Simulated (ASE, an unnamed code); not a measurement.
# Localised basis functions on twisted fluorographene monolayer on bilayer, 27.80° (156 atoms)

Aim: test how closely localised support functions follow the reference on twisted fluorographene monolayer on bilayer, 27.80° (156 atoms), and at what cost. A setting counts as converged where the r.m.s. difference of forces stays under 1 % of the r.m.s. force.

Calculated with the unnamed code; Kohn-Sham DFT, PBE+D3(BJ), PAW (set soft_2), plane waves.

## (1) Set-up

The cell holds 156 atoms: 78 C and 78 F. Cell: a = 9.374 Å, b = 9.374 Å, c = 31.440 Å, α = 90.0°, β = 90.0°, γ = 120.0°. It derives from CF (fluorographene). Fluorographene (a = 2.6 Å) under fluorographene (a = 2.6 Å), monolayer on bilayer, commensurate cell of 13 unit cells a layer, twist 27.80 deg; facing planes 2.85, 2.87 Å apart; 16 Å of vacuum; layers as built, displaced by a Gaussian of 0.01 Å. Regions: layer 1, 52 atoms (26 C and 26 F); layer 2, 52 atoms (26 C and 26 F); layer 3, 52 atoms (26 C and 26 F). Vacuum lies along c.

Before any run, some limits are plain. Beside vacuum, support functions can miss their usual error bounds without a warning. The Brillouin zone is sampled at Γ only, in a cell whose shortest periodic width is 8 Å.

## (2) Plane-wave single point

The first run fixes the reference, at a cutoff of 420 eV.

Input file input.yaml:

```yaml
crystal:
  lattice:
    - [9.3744, 0.0, 0.0]
    - [-4.6872, 8.11847, 0.0]
    - [0.0, 0.0, 31.44]
  atoms:
    - { symbol: C, position: [0.12941, 0.17959, 0.31377] }
    - { symbol: C, position: [0.17756, 0.04813, 0.29796] }
    - { symbol: F, position: [0.1291, 0.17866, 0.35747] }
    - { symbol: F, position: [0.17952, 0.04968, 0.25493] }
    - { symbol: C, position: [0.20441, 0.48658, 0.31464] }
    - { symbol: C, position: [0.25482, 0.35896, 0.29793] }
    - { symbol: F, position: [0.20419, 0.48725, 0.35743] }
    - { symbol: F, position: [0.25666, 0.35927, 0.25508] }
    - { symbol: C, position: [0.28115, 0.79389, 0.31377] }
    - { symbol: C, position: [0.33256, 0.66535, 0.29855] }
    - { symbol: F, position: [0.28215, 0.79424, 0.35698] }
    - { symbol: F, position: [0.3311, 0.66553, 0.25422] }
    - { symbol: C, position: [0.35923, 0.10301, 0.31343] }
    - { symbol: C, position: [0.40899, 0.97428, 0.2985] }
    - { symbol: F, position: [0.36045, 0.10436, 0.35757] }
    - { symbol: F, position: [0.40938, 0.97563, 0.25446] }
    - { symbol: C, position: [0.43573, 0.40976, 0.31383] }
    - { symbol: C, position: [0.48497, 0.28095, 0.29824] }
    - { symbol: F, position: [0.43547, 0.40889, 0.35775] }
    - { symbol: F, position: [0.48635, 0.28232, 0.25437] }
    - { symbol: C, position: [0.51065, 0.71668, 0.31351] }
    - { symbol: C, position: [0.56291, 0.59023, 0.2985] }
    - { symbol: F, position: [0.51399, 0.72026, 0.35786] }
    - { symbol: F, position: [0.56408, 0.59005, 0.25507] }
    - { symbol: C, position: [0.58931, 0.02601, 0.31343] }
    - { symbol: C, position: [0.64213, 0.89682, 0.29839] }
    - { symbol: F, position: [0.59035, 0.02548, 0.358] }
    - { symbol: F, position: [0.64044, 0.89698, 0.25462] }
    - { symbol: C, position: [0.66717, 0.33455, 0.31336] }
    - { symbol: C, position: [0.71692, 0.20518, 0.29786] }
    - { symbol: F, position: [0.66834, 0.33502, 0.35718] }
    - { symbol: F, position: [0.71834, 0.20441, 0.25452] }
    [... 118 atom lines left out ...]
    - { symbol: F, position: [0.97333, 0.40938, 0.74529] }
    - { symbol: F, position: [0.02504, 0.59138, 0.64213] }
    - { symbol: C, position: [0.90004, 0.64322, 0.70196] }
    - { symbol: C, position: [0.95144, 0.81948, 0.68662] }
    - { symbol: F, position: [0.89721, 0.64206, 0.74572] }
    - { symbol: F, position: [0.9498, 0.82097, 0.64236] }
kpoints:
  mp_grid: { grid: [1, 1, 1] }
hamiltonian:
  xc: pbe
  dispersion: d3bj
scf:
  occupations: { method: fixed }
output:
  forces: true
  populations: true
  dos:
    method: { smearing: { sigma: 0.08 } }
    de: 0.1
    projected:
      site_lists:
        C: [C]
        F: [F]
        layer_1: [0, 1, 2, 3, 4, 5, 6, 7, 8, 9, 10, 11, 12, 13, 14, 15, 16, 17, 18, 19, 20, 21, 22, 23, 24, 25, 26, 27, 28, 29, 30, 31, 32, 33, 34, 35, 36, 37, 38, 39, 40, 41, 42, 43, 44, 45, 46, 47, 48, 49, 50, 51]
        layer_2: [52, 53, 54, 55, 56, 57, 58, 59, 60, 61, 62, 63, 64, 65, 66, 67, 68, 69, 70, 71, 72, 73, 74, 75, 76, 77, 78, 79, 80, 81, 82, 83, 84, 85, 86, 87, 88, 89, 90, 91, 92, 93, 94, 95, 96, 97, 98, 99, 100, 101, 102, 103]
        layer_3: [104, 105, 106, 107, 108, 109, 110, 111, 112, 113, 114, 115, 116, 117, 118, 119, 120, 121, 122, 123, 124, 125, 126, 127, 128, 129, 130, 131, 132, 133, 134, 135, 136, 137, 138, 139, 140, 141, 142, 143, 144, 145, 146, 147, 148, 149, 150, 151, 152, 153, 154, 155]
  eigenvalues: true
  write_density: true
  write_potential: true
  volumetric_format: npy
```

On the command line:

```
> dft run input.yaml --threads 8 --pin off --max-ram 15872MiB --backend cpu --events-out ev --progress --plain --runs-dir out
```

Numbers of over 12 decimals in the logs are rounded to 6 here.

Log:

```text
Engine: dft, x86_64-unknown-linux-gnu
Pseudopotentials: kind: paw
Pseudopotential: C, paw, valence charge 4, recommended cutoff 420 eV (normal), C.paw
Pseudopotential: F, paw, valence charge 7, recommended cutoff 420 eV (normal), F.paw
Functional definition: PBE
  parameter kappa = 0.804
  parameter beta = 0.066725
  exchange = pbe_x(kappa = kappa, mu = beta*pi^2/3)
  correlation = pbe_c(beta = beta)
Crystal: 156 atoms, lattice volume = 2392.766 Å³
Basis set: ecut = 420 eV, 46761 PW (Γ), exchange–correlation on 128×128×432 points (8 copies of the dense FFT grid, shifted against one another)
Bands: 585, of which v1, the nominal top of the filled ones, is band 429 counted from 1 (428 counted from 0)
Symmetry: 1 space group operations
Space group: P1 (ITA 1), of the structure as read, at distance tolerance 1.3e-4 Å
k-points: 1
Non-local potential: C, projectors of the file, l = 0: 2, l = 1: 2, l = 2: 1
Non-local potential: F, projectors of the file, l = 0: 2, l = 1: 2, l = 2: 1
PAW form: soft (Blöchl's): semilocal exchange-correlation on the pseudo side does not see the compensation charge
PAW one-centre angular grid: C, 110 points (default); XC on 64 Gauss nodes
PAW one-centre angular grid: F, 110 points (default); XC on 64 Gauss nodes
Initial density: superposition of atomic densities (neutral atoms: chi_scale 0, normalization atom), corrected by the library's trained network
Initial wavefunctions: pseudopotential atomic-orbital guess
Functional: x = pbe(κ = 0.804, μ = 0.219515), c = pbe(β = 0.066725)
SCF iter   1: F=—  HF=-82548.232929 eV  |F-HF|=—  |Δ(HF+E_count)|=         —  Δρ=7.00e-3  dr2=5.02e-1  ethr=1.77e-3  ⟨swp⟩=6.0  Hψ=2405  notcnv=0  defer=153
preconditioner: auto → Resta (q_TF=auto, 2.300 Å⁻¹)  ε∞=2.5  [insulator: Δε(μ)=3.017 eV  Ē_g=18.177 eV  n_scr=496 (ndim 8)  ℏωp=22.2 eV  f_vac=0.474  ε∞_Penn≈2.5  vacuum switching on, ρ_ref=2.4e-2 e/Å³]
SCF iter   2: F=—  HF=-82548.146631 eV  |F-HF|=—  |Δ(HF+E_count)|=   8.63e-2  Δρ=3.17e-3  dr2=1.22e-1  ethr=5.85e-5  ⟨swp⟩=2.0  Hψ=1104  notcnv=0  defer=154
SCF iter   3: F=—  HF=-82548.141655 eV  |F-HF|=—  |Δ(HF+E_count)|=   4.98e-3  Δρ=9.87e-4  dr2=2.09e-2  ethr=1.42e-5  ⟨swp⟩=3.0  Hψ=736  notcnv=0  defer=154
SCF iter   4: F=—  HF=-82548.139063 eV  |F-HF|=—  |Δ(HF+E_count)|=   2.59e-3  Δρ=2.86e-4  dr2=1.17e-3  ethr=2.43e-6  ⟨swp⟩=2.0  Hψ=864  notcnv=0  defer=154
SCF iter   5: F=—  HF=-82548.139343 eV  |F-HF|=—  |Δ(HF+E_count)|=   2.80e-4  Δρ=1.38e-4  dr2=2.84e-4  ethr=1.36e-7  ⟨swp⟩=2.0  Hψ=867  notcnv=0  defer=154
SCF iter   6: F=—  HF=-82548.139267 eV  |F-HF|=—  |Δ(HF+E_count)|=   7.55e-5  Δρ=2.62e-5  dr2=1.62e-5  ethr=3.31e-8  ⟨swp⟩=2.0  Hψ=867  notcnv=0  defer=153
SCF iter   7: F=—  HF=-82548.142997 eV  |F-HF|=—  |Δ(HF+E_count)|=   3.73e-3  Δρ=9.45e-6  dr2=1.16e-6  ethr=1.89e-9  ⟨swp⟩=2.0  Hψ=1013  notcnv=0  defer=153
SCF iter   8: F=—  HF=-82548.143000 eV  |F-HF|=—  |Δ(HF+E_count)|=   3.13e-6  Δρ=3.21e-6  dr2=1.61e-7  ethr=1.35e-10  ⟨swp⟩=2.0  Hψ=815  notcnv=0  defer=153
SCF iter   9: F=-82548.143000 eV  HF=-82548.143000 eV  |F-HF|=4.37e-11  |Δ(HF+E_count)|=   3.90e-8  Δρ=9.42e-7  dr2=1.43e-8  ethr=1.17e-11  ⟨swp⟩=26.0  Hψ=5897  notcnv=0
SCF 1 converged in 9 iterations: F = -82548.143000 eV  dr2 = 1.43e-8
  greatest PAW one-centre occupation: 0.934 electrons in one spin orbital (limit 2), on the F atom at site 10 (counted from 0), in its partial waves of l = 0
SCF converged after 9 iterations
Free energy (F): -82548.143000 eV
Harris-Foulkes:  -82548.143000 eV  (|F-HF|=4.37e-11)
Internal energy: -82548.143000 eV  (E = F + TS)
E sigma→0 (E₀):  -82548.143000 eV
Fermi energy:    -0.746365 eV
--- Per-component energies (eV) ---
  E_band       = -8949.042758
  E_kinetic    = 23054.786389
  E_local      = -915874.311482  (includes V_loc(G=0)·N_el)
  E_nonlocal   = 7779.601199
  E_hartree    = 447132.875791
  E_xc         = -9907.020612
  E_vxc        = -12542.585433  (∫ρ·V_xc dr)
  E_paw        = -23347.802602  (= ΣΔE_a)
  E_vpaw       = -5632.461419  (= ΣTr[D̂ρ^β])
  E_aug_tail   = 0.161350  (compensation charges beyond the density's cutoff)
  E_ewald      = 388626.331310
  E_disp       = -12.764343  (pairwise vdW)
  E_smearing   = -0.000000  (= −TS)
  E_closure    = -0.000000  (closes the sum)
  Σ components = -82548.143000   (vs F -82548.143000, Δ=0.00e0)
--- Forces (eV/Å), atoms counted from 1 ---
  atom   1  C     -0.52826791    -0.33643857     0.17446766
  atom   2  C      0.07309398     0.97746605     0.43230088
  atom   3  F      0.03719045     0.08954427    -0.09605865
  atom   4  F     -0.09012603    -0.05425602    -0.69901418
  atom   5  C     -0.13772448    -0.03150020    -1.04623903
  atom   6  C      0.64040375    -0.10152891     0.91406217
  atom   7  F      0.06405324    -0.05200808     0.74742010
  atom   8  F     -0.13370536     0.03239520    -0.72465114
  atom   9  C      0.32513334     0.40679153    -0.05456308
  atom  10  C     -0.34513118     0.20053736    -0.77600500
  atom  11  F     -0.07022943    -0.01758333     0.55248356
  atom  12  F      0.14097297    -0.05756518     0.65622747
  atom  13  C     -0.22453191    -0.44448122     0.83888878
  atom  14  C      0.46037150     0.03035677    -0.58509800
[...]
atom 155  F      0.07120595    -0.01770373    -0.18124975
  atom 156  F      0.10439066    -0.06692987     0.49935750
  max |Σ_I F_I| component: 3.43e-4 eV/Å
--- Band table (eV) ---
  k-point 0: bands = ["-26.3790", "-26.3519", "-26.3330", "-26.0120", [... 569 levels ...], "9.9506", "9.9761", "9.9930", "10.0045", "10.1236", "10.1531", "10.1614", "10.1658", "10.1928", "10.2184", "10.3031", "10.6175"]
--- Löwdin populations: 156 sites ---
  site symbol       q [e]
     0      C      3.7127
     1      C      3.7027
     2      F      7.2164
[...]
155      F      7.2250
  spilling = 0.006742 (of n_electrons = 858.000000)
```

Elapsed: 13 s, on 8 threads of AMD EPYC 9R45, shared host; peak memory 3.6 GiB.

The run gave:

| Property | Result |
| --- | --- |
| free energy | -82548.1430 eV |
| free energy per atom | -529.1548 eV/atom |
| SCF cycles | 9 |
| r.m.s. force component | 0.4059 eV/Å |
| longest force | 1.688 eV/Å |
| Fermi energy | -0.7464 eV |
| gap (highest filled to lowest empty level) | 2.954 eV |
| potential in mid-vacuum, over the Fermi level | 7.678 eV |
| potential 4.5 Å over the upper face | 7.689 eV |
| potential 4.5 Å under the lower face | 7.667 eV |
| spilling of the projection | 0.006742 |

Length of the force by element:

```
element  coordination  atoms  mean length of the force (eV/Å)  spread   least   most
      C           all     78                            0.822   0.313   0.213   1.69
      F           all     78                            0.415   0.207  0.0485  0.965
```

Löwdin charges by element (they lack the spilled electrons, 0.037 e an atom on average):

```
element  coordination  atoms  mean charge (e)  spread   least    most
      C           all     78            0.291  0.0033   0.284   0.300
      F           all     78           -0.217  0.0067  -0.231  -0.201
```

By region:

| region | atoms | mean length of the force (eV/Å) |
| --- | --- | --- |
| layer 1 | 52 | 0.656 |
| layer 2 | 52 | 0.594 |
| layer 3 | 52 | 0.605 |

States in the cell by windows of 1 eV, zero at the Fermi level; the larger projections on atomic orbitals stand beside the total:

```
from (eV)  to (eV)  total    F p  layer 1  layer 3  layer 2   C p  C s
      -14      -13   14.2    1.5      6.2      4.3      3.6   5.2  6.0
      -13      -12   21.8    2.3      5.7      7.6      8.3   8.0  9.3
      -12      -11   36.0    5.1     11.9     11.9     11.9  20.1  9.0
      -11      -10    0.0    0.0      0.0      0.0      0.0   0.0  0.0
      -10       -9    5.4    3.5      1.9      1.8      1.6   0.7  0.3
       -9       -8   56.0   31.1     19.5     18.3     17.6  13.7  5.6
       -8       -7   91.8   39.4     29.3     30.5     31.1  45.4  2.3
       -7       -6   72.4   47.0     23.9     24.1     24.0  22.4  0.5
       -6       -5   38.4   16.4     12.7     12.6     12.9  21.1  0.6
       -5       -4   82.0   69.8     27.1     27.3     27.1   9.0  2.3
       -4       -3  121.6  111.6     40.3     40.2     40.3   6.4  2.6
       -3       -2   72.1   55.7     23.9     23.8     23.7  12.9  2.8
       -2       -1   36.4   23.2     12.0     12.0     12.2  12.7  0.3
       -1        0   10.5    4.4      3.8      3.6      3.1   6.1  0.0
        0        1    1.5    0.6      0.2      0.4      0.9   0.9  0.0
        1        2    0.0    0.0      0.0      0.0      0.0   0.0  0.0
        2        3    1.9    0.4      0.7      0.4      0.7   1.2  0.0
        3        4    4.1    0.9      1.2      1.5      1.3   2.5  0.1
        4        5    8.6    2.0      3.9      2.2      2.2   5.6  0.2
```

The curve was stored every 0.10 eV, coarse against its broadening of 0.08 eV, so these counts are rough.

With fixed occupations the program's Fermi level is the highest filled level; weight inside the gap is the broadening of levels at its edges.

Between -26 and -14 eV lie 198 more states.

The levels nearest the highest filled one (over half full), pooled over k-points and spins:

```
level less the highest filled one (eV)  occupation
                                -0.133           2
                               -0.0903           2
                               -0.0741           2
                               -0.0566           2
                               -0.0369           2
                                     0           2
                                  2.95           0
                                  3.10           0
                                  3.31           0
                                  4.94           0
                                  4.97           0
                                  4.99           0
```

Planar average of the electrostatic potential energy along the normal, with the Fermi level as zero, after a running mean with a triangular window 4 Å wide at its base:

```csv
height (Å),potential energy (eV)
0.0,7.68
0.9,7.68
1.7,7.67
2.6,7.67
3.6,7.67
4.5,7.66
5.4,7.63
6.3,6.77
7.1,3.96
8.0,-1.61
8.9,-7.18
9.9,-9.14
10.8,-4.74
11.6,1.29
12.5,4.24
13.4,2.90
14.3,-2.76
15.1,-7.96
16.2,-8.54
17.0,-3.66
17.9,2.26
18.8,4.31
19.6,2.13
20.5,-3.83
21.4,-8.65
22.4,-7.87
23.3,-2.61
24.2,3.28
25.0,6.46
25.9,7.64
26.8,7.69
27.7,7.69
28.7,7.69
29.5,7.68
30.4,7.68
31.3,7.68
```

Electrostatic potential energy in the cb plane at fractional x = 0.180, with atoms of C and F within 0.2 Å of it. With pseudopotentials it is smooth inside the atoms' cores, unlike the true potential.

Ten even steps from '0' (-40 eV) to '9' (7 eV), each cell a mean:
```
99999999999999999999888767889999999998886556
99999999999999999999998888889999999952362137
99999999999999999999998888889999999941261037
99999999999999999999998777889999999985675457
99999999999999999998667645789999999999987645
99999999999999999998667645688899999999988645
99999999999999999999888766788999999998887667
99999999999999999999998888889999999952363147
99999999999999999999999888889999999710030006
99999999999999999999999888889999999831251027
99999999999999999999999876677789999987786568
99999999999999999999998740042027999999988888
99999999999999999999998730020006999999998888
99999999999999999999998852254248999999988888
99999999999999999999888766788899999999887777
99999999999999999998667546789999999999887645
99999999999999999998667645789999999999987645
99999999999999999999988764577679999999988777
99999999999999999999998740053138999999988888
99999999999999999999998751164248999999988888
99999999999999999999888765678789999999988767
99999999999999999995115202689999999999987301
99999999999999999982001000589999999999986100
99999999999999999994014101689999999999987300
```
Columns run along c (16.0 Å, from fractional 0.02 to 0.53 of the cell; values clipped at the 3rd and 97th percentile), rows up along b (9.4 Å). Atoms in or near the plane, at fractional coordinates: C at (0.30, 0.05), F at (0.25, 0.05), C at (0.31, 0.49), F at (0.36, 0.49), C at (0.49, 0.62), C at (0.51, 0.05).

Valence density in the cb plane at fractional x = 0.180, with atoms of C and F within 0.2 Å of it. It is the smooth field of the valence electrons, not physical close to the nuclei.

Ten steps, logarithmic in the rise over the least value, from '0' (0 e/Å³) to '9' (12 e/Å³), each cell a mean:
```
33443111100001343345543343100001111355557863
11222111100003676445531111000012322455445652
11222111100003687555531111000024543454322321
22332111100002455345542332100024543444211110
34553222210000122234543454200013332344322321
34554233310000111124443454200001111345446752
23443223210001233234432332100000011355558974
11222112100003676445531111000000111355557873
01111100000014798555531100000000111244334542
11222111100013787555531110000000111122211210
12343345420001454334321110000000000111100000
12455568741000111112211110000000111122111110
12455579851000000011110000000012322344322321
12455467631000111122221111000024543455323321
23443233310001232234432333100024543454322210
34443111100001233235543454200013432333211100
34553222210000122234543454200001111222111100
23554345420000111123332333100001111122111110
13455467741000111112211111000013432343211110
12455467631000121122221111000136864554311100
33554334420000111123433343100158986555310000
55554211100000011134555787310147975555311100
65554100000000000135556898410024543455323321
55553111000000111135555787310001111345445652
```
Columns run along c (16.0 Å, from fractional 0.27 to 0.78 of the cell), rows up along b (9.4 Å). Atoms in or near the plane, at fractional coordinates: C at (0.30, 0.05), C at (0.31, 0.49), F at (0.36, 0.49), C at (0.49, 0.62), C at (0.51, 0.05), F at (0.55, 0.05), C at (0.69, 0.13), F at (0.64, 0.13), C at (0.70, 0.72), F at (0.75, 0.72).

Mean Löwdin charges: C +0.29, F -0.22 e (they miss 0.67 % of the electrons, so they add up to more than the cell's charge). Charges this small depend on the projection, at times even in sign. The largest share in the top eV of filled states is C p (58 % of the projected weight), and in the lowest eV of empty states C p (64 % of the projected weight). The potential stands 7.69 eV above the highest filled level over the upper face and 7.67 eV under the lower one, a reading of the ionisation potential at this level on the run's k-points, but a rough one: there is no dipole correction, and the values are taken inside the vacuum, not at the faces.

(Continued in part 2 of 2.)

[Logs are printed without paths, hosts, clocks, repeated set-up lines and the standing remarks that a program may print on its own settings, such as how far it seeks lower states.]

[Hosts, paths, dates, database ids (printed as entryN), source tags and the programs' standing remarks are cut or masked in the printed files.]
